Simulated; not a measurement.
# Mg-Sc-Sc-Mg stack of (100) layers: electron–phonon coupling and resistivity

The plan: relax Mg-Sc-Sc-Mg stack of (100) layers, check its phonons, and, if the lattice is stable, compute its Eliashberg function and ρ(T).

Program: an electronic-structure code. Level of theory: DFT PBEsol, scalar-relativistic, plane waves, PAW; PAW set soft_1. Results are calculated unless marked as measured.

This is a report of a sequence of runs, with most program output left out.

## Step 1: Starting point

The cell holds 4 atoms: 2 Mg and 2 Sc. Its edges and angles: a = 3.283 Å, b = 3.283 Å, c = 17.965 Å, α = 90.0°, β = 90.0°, γ = 90.0°. Vacuum lies along c.

## Step 2: Relaxing cell and atoms

The structure is brought to rest under this functional.

input.yaml

```yaml
crystal:
  lattice:
    - [3.28344, 0.0, 0.0]
    - [0.0, 3.28344, 0.0]
    - [0.0, 0.0, 17.96523]
  atoms:
    - { symbol: Mg, position: [0.0, 0.0, 0.3061469] }
    - { symbol: Sc, position: [0.5, 0.5, 0.4353823] }
    - { symbol: Sc, position: [0.0, 0.0, 0.5646177] }
    - { symbol: Mg, position: [0.5, 0.5, 0.6938531] }
  periodic: [true, true, false]
kpoints:
  mp_grid: { grid: [10, 10, 1] }
hamiltonian:
  xc: pbesol
  pseudopotentials: { kind: paw, paw: { folder: soft_1 }, xc_functional: pbe }
scf:
  occupations: { method: gaussian, width: 0.1 }
output:
  forces: true
  stress: true
  eigenvalues: true
relax:
  adjacent_minimum: "off"
  f_tol: 0.005
  max_steps: 80
  cell: { stress_2d_tol: 0.02 }
```

Run with:

```console
$ dft run input.yaml --threads 4 --pin off --max-ram 12288MiB --backend cpu --events-out ev --progress --plain --runs-dir out
```

It took 20 s on 4 threads of Arm Neoverse V2, shared host; peak memory 0.77 GiB; 75 s of CPU time.

Relaxation path:

| step | energy less that of the first step (eV) | largest force component (eV/Å) | volume (Å³) |
| --- | --- | --- | --- |
| 1 | 0.0000 | 0.3418 | 406.77 |
| 2 | -0.1220 | 0.3264 | 394.76 |
| 3 | -0.1443 | 0.0209 | 387.92 |
| 4 | -0.1463 | 0.0137 | 384.23 |
| 5 | -0.1464 | 0.0012 | 383.27 |
| 6* | -0.1463 | 0.0011 | 383.27 |

Relaxation steps marked * repeat the geometry before them on a plane-wave basis chosen anew for their cell, so energy and pressure can jump there.

Forces are held to the 16 operations that the run works with; a distortion that breaks them can't arise in this run.

| cell as run | before | after | change |
| --- | --- | --- | --- |
| a (Å) | 3.283 | 3.187 | -2.9 % |
| b (Å) | 3.283 | 3.187 | -2.9 % |

The atoms that moved most (Å, along periodic axes as changes of fractional coordinates times the final cell, across vacuum about the mean position):

| atom | dx | dy | dz | length |
| --- | --- | --- | --- | --- |
| Mg1 | 0.000 | 0.000 | 0.165 | 0.165 |
| Mg4 | 0.000 | 0.000 | -0.165 | 0.165 |
| Sc3 | 0.000 | 0.000 | -0.057 | 0.057 |
| Sc2 | 0.000 | 0.000 | 0.057 | 0.057 |

Final coordinates:

```xyz
4
Lattice="3.1872 0.0000 0.0000 0.0000 3.1872 0.0000 0.0000 0.0000 37.7305" Properties=species:S:1:pos:R:3
Mg    0.0000    0.0000    5.6648
Sc    1.5936    1.5936    7.8788
Sc    0.0000    0.0000   10.0865
Mg    1.5936    1.5936   12.3004
```

This step gave:

* metallic on mesh: yes
* gap on the k-mesh: 0 eV

The relaxation ends with a largest force component of 0.0011 eV/Å.

## Step 3: Tight relaxation

Residual forces and stress shift phonon frequencies, so the cell is relaxed again, with tight thresholds and the mesh and smearing of this input.

input.yaml, the sections that differ from step 2:

```yaml
crystal:
  lattice:
    - [3.1871946719, 0.0, 0.0]
    - [0.0, 3.1871946719, 0.0]
    - [0.0, 0.0, 37.7304621109]
  atoms:
    - { symbol: Mg, position: [0.0, 0.0, 0.1501387459] }
    - { symbol: Sc, position: [0.5, 0.5, 0.2088170168] }
    - { symbol: Sc, position: [0.0, 0.0, 0.2673295501] }
    - { symbol: Mg, position: [0.5, 0.5, 0.326007821] }
  periodic: [true, true, false]
kpoints:
  mp_grid: { grid: [8, 8, 1] }
scf:
  occupations: { method: methfessel_paxton, width: 0.2 }
relax:
  adjacent_minimum: "off"
  f_tol: 0.001
  max_steps: 60
  cell: { stress_2d_tol: 0.002 }
# hamiltonian, output: as in step 2
```

Run time: 18 s. Hardware: 4 threads; peak memory 0.76 GiB.

Step by step:

| step | energy less that of the first step (eV) | largest force component (eV/Å) | volume (Å³) |
| --- | --- | --- | --- |
| 1 | 0.0000 | 0.0340 | 383.27 |
| 2 | 0.0000 | 0.0288 | 383.23 |
| 3 | -0.0002 | 0.0007 | 383.21 |
| 4 | -0.0002 | 0.0001 | 383.19 |
| 5 | -0.0002 | 0.0001 | 383.19 |
| 6 | -0.0002 | 0.0001 | 383.17 |
| 7 | -0.0002 | 0.0001 | 383.17 |

The log counts 2 steps on a newly chosen plane-wave basis, not all of them marked here; energy and pressure can jump at such steps.

| cell as run | before | after | change |
| --- | --- | --- | --- |
| a (Å) | 3.187 | 3.187 | -0.0 % |
| b (Å) | 3.187 | 3.187 | -0.0 % |

The relaxed structure:

```xyz
4
Lattice="3.1868 0.0000 0.0000 0.0000 3.1868 0.0000 0.0000 0.0000 37.7305" Properties=species:S:1:pos:R:3
Mg    0.0000    0.0000    5.6604
Sc    1.5934    1.5934    7.8730
Sc    0.0000    0.0000   10.0922
Mg    1.5934    1.5934   12.3048
```

## Step 4: Lattice stability: q 2×2×1, k 6×6×1

Before any scattering is computed, the phonons show whether the structure is a minimum.

input.yaml, the sections that differ from step 3:

```yaml
crystal:
  lattice:
    - [3.1867580961, 0.0, 0.0]
    - [0.0, 3.1867580961, 0.0]
    - [0.0, 0.0, 37.7304621109]
  atoms:
    - { symbol: Mg, position: [0.0, 0.0, 0.1500216829] }
    - { symbol: Sc, position: [0.5, 0.5, 0.2086648112] }
    - { symbol: Sc, position: [0.0, 0.0, 0.2674817557] }
    - { symbol: Mg, position: [0.5, 0.5, 0.326124884] }
  periodic: [true, true, false]
kpoints:
  mp_grid: { grid: [6, 6, 1] }
output:
  eigenvalues: true
phonons:
  method: dfpt
  qmesh: [2, 2, 1]
  temperatures: { t_max: 1000, t_step: 50 }
  qpath:
    path: [[0.0, 0.0, 0.0], [0.0, 0.5, 0.0], [0.5, 0.5, 0.0], [0.0, 0.0, 0.0]]
    npoints: 10
# hamiltonian, scf: as in step 3
# relax: removed
```

Run time: 2.6 min. Hardware: 4 threads; peak memory 1.4 GiB; 9.9 min of CPU time.

This step gave:

```yaml
zero_point_energy: 0.1248 eV/cell
share_of_imaginary_modes_in_the_plain_interpolation_between_solved_wavevectors: 0
highest_frequency_solved_or_plainly_interpolated: 240.1 cm⁻¹
```

Solved on the 2×2×1 mesh alone; all other wavevectors are interpolated. The phonon branches at the labelled points (cm⁻¹):

| point | branch 1 | branch 2 | branch 3 | branch 4 | branch 9 | branch 10 | branch 11 | branch 12 |
| --- | --- | --- | --- | --- | --- | --- | --- | --- |
| Γ | 0 | 0 | 0 | 101 | 193 | 200 | 200 | 232 |
| halfway | 56 | 78 | 101 | 109 | 192 | 197 | 218 | 229 |
| X | 108 | 108 | 129 | 129 | 228 | 228 | 235 | 235 |
| halfway | 142 | 142 | 165 | 165 | 223 | 223 | 227 | 227 |
| M | 159 | 159 | 188 | 188 | 225 | 225 | 225 | 225 |
| halfway | 109 | 117 | 142 | 157 | 191 | 209 | 212 | 217 |
| Γ | 0 | 0 | 0 | 101 | 193 | 200 | 200 | 232 |

Among the solved wavevectors the lowest mode, translations apart, is 101 cm⁻¹, so these are real on this k mesh.

## Step 5: Electron–phonon run: q 2×2×1, k 6×6×1, scattering 8×8×1

The cheapest meshes give a first estimate and the cost of a run.

Changes to input.yaml since step 4:

```diff
@@ -27 +27,6 @@
     npoints: 10
+  electrical_resistivity:
+    mesh: [8, 8, 1]
+    temperatures: [20.0, 50.0, 77.0, 100.0, 150.0, 200.0, 300.0, 400.0, 600.0, 800.0]
+  superconductivity: { mesh: [8, 8, 1], eliashberg_equations: false }
+  electron_occupations: "off"
```

It took 2.7 min on 4 threads; peak memory 2.6 GiB; 10 min of CPU time.

Numbers from this step:

```yaml
cell_height: 37.73 Å
sheet_resistance_300k: 237.1 Ω/square, mean in the plane
resistivity_at_300_k: 89.46 μΩ cm, mean of the axes, of the whole cell with its vacuum
coupling_constant_lambda: 0.4504
density_of_states_at_the_fermi_level: 2.489 states/eV a spin and cell
log_mean_phonon_energy_omega_log: 18.25 meV
transport_coupling_constant_lambda_tr: 0.4467, 0.4467, 0 (xx, yy, zz)
drude_plasma_energy: 2.389, 2.389, 0 eV (xx, yy, zz), of the whole cell with its vacuum
second_moment_phonon_energy_omega: 20.73 meV
```

Of the whole cell with its vacuum, so only the sheet resistance is a property of the layer; the means are those of the plane. Resistivity, by row:

| T (K) | ρ_xx (μΩ cm) | ρ_yy | ρ_zz | ρ by Ziman's lowest order, mean | ρ by relaxation times, mean | within 2 % of the coarser mesh |
| --- | --- | --- | --- | --- | --- | --- |
| 20 | 0.1345 | 0.1345 | - | 0.2985 | 0.1599 | no |
| 50 | 3.607 | 3.607 | - | 4.799 | 3.397 | no |
| 77 | 11.35 | 11.35 | - | 13.03 | 10.68 | no |
| 100 | 19.46 | 19.46 | - | 21.12 | 18.5 | no |
| 150 | 37.54 | 37.54 | - | 39.02 | 36.19 | no |
| 200 | 55.06 | 55.06 | - | 56.72 | 53.4 | no |
| 300 | 89.46 | 89.46 | - | 92.29 | 87.07 | no |
| 400 | 124 | 124 | - | 128.7 | 120.7 | no |
| 600 | 193.9 | 193.9 | - | 204.7 | 188.5 | no |
| 800 | 264.5 | 264.5 | - | 284.2 | 256.9 | no |

By its own test the run is not converged in the mesh. λ = 0.450 and 237 Ω per square at 300 K. The run's own test puts 164 % between its two finest meshes on the component of the resistivity at 300 K that moves most, so it is not converged. By the run's own test λ moves by 49 % between its two finest scattering meshes.

## Step 6: Coupling and resistivity: q 2×2×1, k 8×8×1, scattering 12×12×1

The next rung changes the k mesh of the density and its response; the scattering mesh, which samples the Fermi surface.

Changes to input.yaml since step 5:

```diff
@@ -12,3 +12,3 @@
 kpoints:
-  mp_grid: { grid: [6, 6, 1] }
+  mp_grid: { grid: [8, 8, 1] }
 hamiltonian:
@@ -28,5 +28,4 @@
   electrical_resistivity:
-    mesh: [8, 8, 1]
+    mesh: [12, 12, 1]
     temperatures: [20.0, 50.0, 77.0, 100.0, 150.0, 200.0, 300.0, 400.0, 600.0, 800.0]
-  superconductivity: { mesh: [8, 8, 1], eliashberg_equations: false }
-  electron_occupations: "off"
+  superconductivity: { mesh: [12, 12, 1] }
```

It took 3.8 min on 4 threads; peak memory 3.1 GiB; 14 min of CPU time.

Numbers from this step:

- zero point energy: 0.1242 eV/cell
- highest frequency, solved or plainly interpolated: 234.4 cm⁻¹
- sheet resistance 300K: 316.8 Ω/square, mean in the plane
- resistivity at 300 K: 119.5 μΩ cm, mean of the axes, of the whole cell with its vacuum
- coupling constant λ: 0.4252
- density of states at the Fermi level: 2.306 states/eV a spin and cell
- log mean phonon energy ħω_log: 18.67 meV
- transport coupling constant λ_tr: 0.4274, 0.4274, 0 (xx, yy, zz)
- Drude plasma energy: 1.971, 1.971, 0 eV (xx, yy, zz), of the whole cell with its vacuum
- second-moment phonon energy ħω₂: 20.88 meV

By its own test the run is not converged in the mesh. λ = 0.425 and 317 Ω per square at 300 K, against 0.450 and 237 in the run with q 2×2×1, k 6×6×1, scattering 8×8×1 (-5.6 % and +33.6 %).

## Step 7: Coupling and resistivity: scattering mesh 16×16×1

The next rung changes the scattering mesh, which samples the Fermi surface.

Changes to input.yaml since step 6:

```diff
@@ -28,4 +28,4 @@
   electrical_resistivity:
-    mesh: [12, 12, 1]
+    mesh: [16, 16, 1]
     temperatures: [20.0, 50.0, 77.0, 100.0, 150.0, 200.0, 300.0, 400.0, 600.0, 800.0]
-  superconductivity: { mesh: [12, 12, 1] }
+  superconductivity: { mesh: [16, 16, 1] }
```

The job ended after 3.8 min (4 threads; peak memory 3 GiB; 14 min of CPU time).

Numbers from this step:

| Property | Result |
| --- | --- |
| sheet resistance 300K | 263.1 Ω/square, mean in the plane |
| resistivity at 300 K | 99.27 μΩ cm, mean of the axes, of the whole cell with its vacuum |
| coupling constant λ | 0.3862 |
| density of states at the Fermi level | 2.127 states/eV a spin and cell |
| log mean phonon energy ħω_log | 18.42 meV |
| transport coupling constant λ_tr | 0.3848, 0.3848, 0 (xx, yy, zz) |
| Drude plasma energy | 2.113, 2.113, 0 eV (xx, yy, zz), of the whole cell with its vacuum |
| second-moment phonon energy ħω₂ | 20.76 meV |

The Eliashberg function α²F has structure finer than the step of the table below, so its rows give means over 0.5 meV, whole bins alone (the curve runs from 0.113 to 28.9 meV). Peaks (meV: height): α²F 15.99: 0.288, 20.08: 0.324, 22.12: 0.374, 26.66: 0.625, 28.25: 0.524; α²F tr 22.35: 0.489, 26.66: 0.558, 28.25: 0.340.

Table of Eliashberg function α²F by phonon energy; means over each step:

| phonon energy (meV) | α²F | α²F tr |
| --- | --- | --- |
| 0.5 | 7.8e-5 | 0 |
| 1.0 | 3.3e-4 | 0 |
| 1.5 | 0.00110 | 1.5e-4 |
| 2.0 | 0.00207 | 2.4e-4 |
| 2.5 | 0.00286 | 3.8e-4 |
| 3.0 | 0.00352 | 7.2e-4 |
| 3.5 | 0.00394 | 0.00102 |
| 4.0 | 0.00512 | 0.00172 |
| 4.5 | 0.00768 | 0.00309 |
| 5.0 | 0.00848 | 0.00546 |
| 5.5 | 0.00926 | 0.00884 |
| 6.0 | 0.0104 | 0.0136 |
| 6.5 | 0.0125 | 0.0202 |
| 7.0 | 0.0144 | 0.0267 |
| 7.5 | 0.0155 | 0.0300 |
| 8.0 | 0.0162 | 0.0304 |
| 8.5 | 0.0182 | 0.0309 |
| 9.0 | 0.0196 | 0.0323 |
| 9.5 | 0.0215 | 0.0350 |
| 10.0 | 0.0233 | 0.0371 |
| 10.5 | 0.0259 | 0.0405 |
| 11.0 | 0.0278 | 0.0418 |
| 11.5 | 0.0321 | 0.0453 |
| 12.0 | 0.0376 | 0.0505 |
| 12.5 | 0.0548 | 0.0753 |
| 13.0 | 0.0618 | 0.0859 |
| 13.5 | 0.0638 | 0.0819 |
| 14.0 | 0.0704 | 0.0839 |
| 14.5 | 0.0888 | 0.0989 |
| 15.0 | 0.117 | 0.118 |
| 15.5 | 0.177 | 0.138 |
| 16.0 | 0.241 | 0.160 |
| 16.5 | 0.165 | 0.155 |
| 17.0 | 0.171 | 0.169 |
| 17.5 | 0.182 | 0.182 |
| 18.0 | 0.187 | 0.191 |
| 18.5 | 0.194 | 0.205 |
| 19.0 | 0.220 | 0.227 |
| 19.5 | 0.228 | 0.206 |
| 20.0 | 0.294 | 0.219 |
| 20.5 | 0.231 | 0.212 |
| 21.0 | 0.200 | 0.195 |
| 21.5 | 0.244 | 0.228 |
| 22.0 | 0.342 | 0.396 |
| 22.5 | 0.321 | 0.389 |
| 23.0 | 0.279 | 0.304 |
| 23.5 | 0.234 | 0.263 |
| 24.0 | 0.238 | 0.240 |
| 24.5 | 0.244 | 0.199 |
| 25.0 | 0.127 | 0.138 |
| 25.5 | 0.164 | 0.174 |
| 26.0 | 0.227 | 0.226 |
| 26.5 | 0.460 | 0.423 |
| 27.0 | 0.413 | 0.371 |
| 27.5 | 0.306 | 0.287 |
| 28.0 | 0.406 | 0.312 |
| 28.5 | 0.291 | 0.202 |

By its own test the run is not converged in the mesh. λ = 0.386 and 263 Ω per square at 300 K, against 0.425 and 317 in the run with q 2×2×1, k 8×8×1, scattering 12×12×1 (-9.2 % and -17.0 %). The run's own test puts 12 % between its two finest meshes on the component of the resistivity at 300 K that moves most. By the run's own test λ moves by 17 % between its two finest scattering meshes.

(Part 1 of 2 ends here.)

[Logs are printed without paths, hosts, clocks, repeated set-up lines and the standing remarks that a program may print on its own settings, such as how far it seeks lower states.]

[Hosts, paths, dates, database ids (printed as entryN), source tags and the programs' standing remarks are cut or masked in the printed files.]
